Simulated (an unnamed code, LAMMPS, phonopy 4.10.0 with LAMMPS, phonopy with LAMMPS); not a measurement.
# CuSi3 (Fm-3m): what fitted potentials make of the phonons, part 3 of 3

Wanted: phonons and thermal properties of CuSi3 (Fm-3m) from fitted potentials, beside DFT.

unnamed code; DFT PBEsol, scalar-relativistic, plane waves, PAW (first level; the others are named where they enter).

So far. Step 9 (The two compared: unnamed-code PBEsol and LAMMPS MEAM …): The two meshes share Γ alone, where the optical modes differ by 211.1 cm⁻¹ at most.

The structure was built from a prototype and need not be the compound's stable phase.

## (13) From forces to phonons, LAMMPS MEAM (Jelinek, AlSiMgCuFe) (continued)

The phonon density of states has structure finer than the step of the table below, so its rows give means over 20 cm⁻¹, whole bins alone (the curve runs from -90.4 to 564 cm⁻¹). Peaks (cm⁻¹: height): Cu 135.9: 0.0726; Si 74.2: 0.0238, 156.5: 0.0246, 349.8: 0.0539, 526.7: 0.0860.

Phonopy on the run's constants, 17x17x17 mesh, Gaussian sigma 4.7 cm-1. The phonon density of states by wavenumber; means over each step; values in 1/cm⁻¹/cell:

```csv
wavenumber (cm⁻¹),Cu,Si
-80,8.0e-5,6.1e-4
-60,2.2e-4,0.00158
-40,2.6e-4,0.00160
-20,1.2e-4,8.9e-4
0,5.6e-5,2.2e-4
20,5.5e-4,0.00206
40,0.00175,0.00448
60,0.00581,0.0124
80,0.00757,0.0188
100,0.00721,0.0201
120,0.0299,0.0143
140,0.0591,0.0141
160,0.0304,0.0197
180,0.00241,0.00939
200,0.00145,0.00948
220,0.00112,0.0119
240,3.5e-4,0.00867
260,1.3e-4,0.00938
280,1.0e-4,0.00983
300,9.4e-5,0.0104
320,2.2e-4,0.0185
340,3.7e-4,0.0378
360,2.0e-4,0.0383
380,1.6e-5,0.0158
400,1.4e-5,0.00800
420,2.6e-5,0.00543
440,3.8e-5,0.00620
460,5.4e-5,0.0169
480,5.2e-5,0.0184
500,6.9e-5,0.0207
520,1.8e-4,0.0601
540,4.2e-5,0.0241
```

The thermal lines of the log leave the imaginary modes out and are not taken as results.

The highest optical mode at Γ goes from 208 cm⁻¹ in the first level to 517 cm⁻¹ in the same cell, which was relaxed with PBEsol and not with MEAM (Jelinek, AlSiMgCuFe). Between the solved points the interpolation dips to 82i cm⁻¹, which a larger supercell would have to confirm.

## (14) Side by side: unnamed-code PBEsol and LAMMPS MEAM (Jelinek, AlSiMgCuFe)

Worked out from the results:

```
root-mean-square difference             : 236.4 cm⁻¹
largest difference                      : 309.2 cm⁻¹
root-mean-square difference on the path : 186 cm⁻¹
largest difference on the path          : 309.5 cm⁻¹
```

Optical modes, paired by symmetry label. Frequencies side by side, by row:

| q (reciprocal lattice) | mode | unnamed-code PBEsol (cm⁻¹) | LAMMPS MEAM (Jelinek, AlSiMgCuFe) (cm⁻¹) |
| --- | --- | --- | --- |
| 0 0 0 | 4 | 133 | 158.5 |
| 0 0 0 | 5 | 133 | 158.5 |
| 0 0 0 | 6 | 133 | 158.5 |
| 0 0 0 | 7 | 164.2 | 431.3 |
| 0 0 0 | 8 | 164.2 | 431.3 |
| 0 0 0 | 9 | 164.2 | 431.3 |
| 0 0 0 | 10 | 207.7 | 516.9 |
| 0 0 0 | 11 | 207.7 | 516.9 |
| 0 0 0 | 12 | 207.7 | 516.9 |

Lines: unnamed-code PBEsol. The phonon branches at the labelled points (cm⁻¹):

```csv
point,branch 1,branch 2,branch 3,branch 4,branch 9,branch 10,branch 11,branch 12
Γ,0,0,0,133,164,208,208,208
halfway,-50,-50,58,58,163,212,232,232
X,-105,-105,56,95,141,232,248,248
halfway,-102,-98,60,88,170,223,247,251
U,-94,-76,-30,64,196,206,246,251
K,-94,-76,-30,64,196,206,246,251
halfway,-64,-53,-40,47,163,224,225,228
Γ,0,0,0,133,164,208,208,208
halfway,-36,-36,-33,89,172,220,220,220
L,-82,-56,-56,22,179,224,227,227
halfway,-76,-75,-68,62,181,222,230,248
W,-69,-69,-60,70,211,219,219,261
halfway,-98,-91,64,70,184,220,240,256
X,-105,-105,56,95,141,232,248,248
```

The same for LAMMPS MEAM (Jelinek, AlSiMgCuFe):

| point | branch 1 | branch 2 | branch 3 | branch 4 | branch 9 | branch 10 | branch 11 | branch 12 |
| --- | --- | --- | --- | --- | --- | --- | --- | --- |
| Γ | 0 | 0 | 0 | 158 | 431 | 517 | 517 | 517 |
| X | -82 | -82 | 111 | 158 | 368 | 376 | 529 | 529 |
| U | -47 | 124 | 125 | 140 | 355 | 443 | 517 | 528 |
| K | -47 | 124 | 125 | 140 | 355 | 443 | 517 | 528 |
| Γ | 0 | 0 | 0 | 158 | 431 | 517 | 517 | 517 |
| L | 125 | 125 | 132 | 132 | 372 | 440 | 525 | 525 |
| W | 90 | 135 | 135 | 141 | 351 | 482 | 482 | 538 |
| X | -82 | -82 | 111 | 158 | 368 | 376 | 529 | 529 |

Differences on the mesh leave out the acoustic modes at Γ and count each listed wavevector once.

The two meshes share Γ alone, where the optical modes differ by 309.2 cm⁻¹ at most.

## (15) All levels side by side

Results are set side by side.

No LO-TO term in any row. Ladder, by row:

```
                                       level  volume (Å³/atom)  highest (cm⁻¹)  mean of the real modes (cm⁻¹)  deepest imaginary point, path included (cm⁻¹; 0: none)  zero-point energy (eV/cell)  CPU time (s)  supercell
                              unnamed PBEsol             13.66           261.1                            151                                                  -105.3                            –         129.3      2x2x2
LAMMPS MEAM (Jelinek, AlSiMgCuFe) (own cell)             14.93             430                          226.5                                                       0                       0.1684             –      3x3x3
           LAMMPS MEAM (Jelinek, AlSiMgCuFe)             13.66             538                          279.1                                                   -82.3                            –             –      3x3x3
```

The highest mode spans 261.1 to 538.0 cm⁻¹ over the rows.

## (16) Results

```
space group after relaxation                                                     : Fm-3m
volume per atom                                                                  : 13.7 Å³
volume expansion coefficient at 300 K (lattice part), MEAM (Jelinek, AlSiMgCuFe) : 41.3 1e-6/K
bulk modulus at 300 K (lattice part), MEAM (Jelinek, AlSiMgCuFe)                 : 132.8 GPa
lattice thermal conductivity at 300 K (lattice part), MEAM (Jelinek, AlSiMgCuFe) : 0.243 W/(m K)
highest optical zone-centre mode (no LO-TO term) (first level)                   : 207.7 cm⁻¹
lowest mode on the q mesh (acoustic ones at the zone centre apart) (first level) : -105.3 cm⁻¹
highest frequency, unnamed-code PBEsol                                                 : 261.1 cm⁻¹
highest frequency, LAMMPS MEAM (Jelinek, AlSiMgCuFe) (own cell)                  : 430 cm⁻¹
highest frequency, LAMMPS MEAM (Jelinek, AlSiMgCuFe)                             : 538 cm⁻¹
```

**Reading.** In the first level's cell, LAMMPS MEAM (Jelinek, AlSiMgCuFe) misses unnamed-code PBEsol by 71 % of its highest frequency (root mean square, along the path where the supercells differ). Each in its own relaxed cell, LAMMPS MEAM (Jelinek, AlSiMgCuFe) misses unnamed-code PBEsol by 50 % of its highest frequency (root mean square, along the path where the supercells differ). With unnamed-code PBEsol, CuSi3 is unstable, with a mode at 105i cm⁻¹, and its spectrum reaches 261 cm⁻¹. On stability, LAMMPS MEAM (Jelinek, AlSiMgCuFe) (own cell) disagrees with the reference. The conductivity holds three-phonon scattering in the relaxation-time approximation alone, on one supercell and mesh, none of them varied; electrons, boundaries and four-phonon events are left out. The quasi-harmonic expansion leaves out anharmonicity at fixed volume and the electrons' free energy. Fitted and semiempirical models are trusted only near the systems that they were fitted to. In a metal the frequencies hang on the k mesh and the smearing, most of all near Kohn anomalies. The runs are without spin polarisation, although the cell has an odd electron count or an open d or f shell, so a magnetic state was not tested. The structure is a hypothetical one, built on a prototype. At 300 K the volume is 1.5 % above the static minimum of the scan, which a comparison of a static cell with room-temperature data leaves out.

Source: calculation with phonopy 4.10.0 with LAMMPS.

Wall times in the study that this comes from, which may hold more runs than are used here (CuSi3), on shared hosts:

| program | run | level | atoms | k-mesh | cutoff | q-mesh | supercell | hardware | runs | wall time |
| --- | --- | --- | --- | --- | --- | --- | --- | --- | --- | --- |
| unnamed code | SCF | PBEsol | 4 | 6×6×6 | 420 eV | – | – | 2 threads of Arm Neoverse V1 | 1 | 0.74 s |
| unnamed code | cell relaxation | PBEsol | 4 | 10×10×10 | 420 eV | – | – | 2 threads of Arm Neoverse V1 | 2 | 4.8 to 5 s each |
| unnamed code | DFPT phonons | PBEsol | 4 | 8×8×8 | 420 eV | 2×2×2 | – | 2 threads of Arm Neoverse V1 | 1 | 66 s |

[Host names and launcher messages were left out of these logs when they were recorded.]

[Logs are printed without paths, hosts, clocks, repeated set-up lines and the standing remarks that a program may print on its own settings, such as how far it seeks lower states.]

[Hosts, paths, dates, database ids (printed as entryN), source tags and the programs' standing remarks are cut or masked in the printed files.]
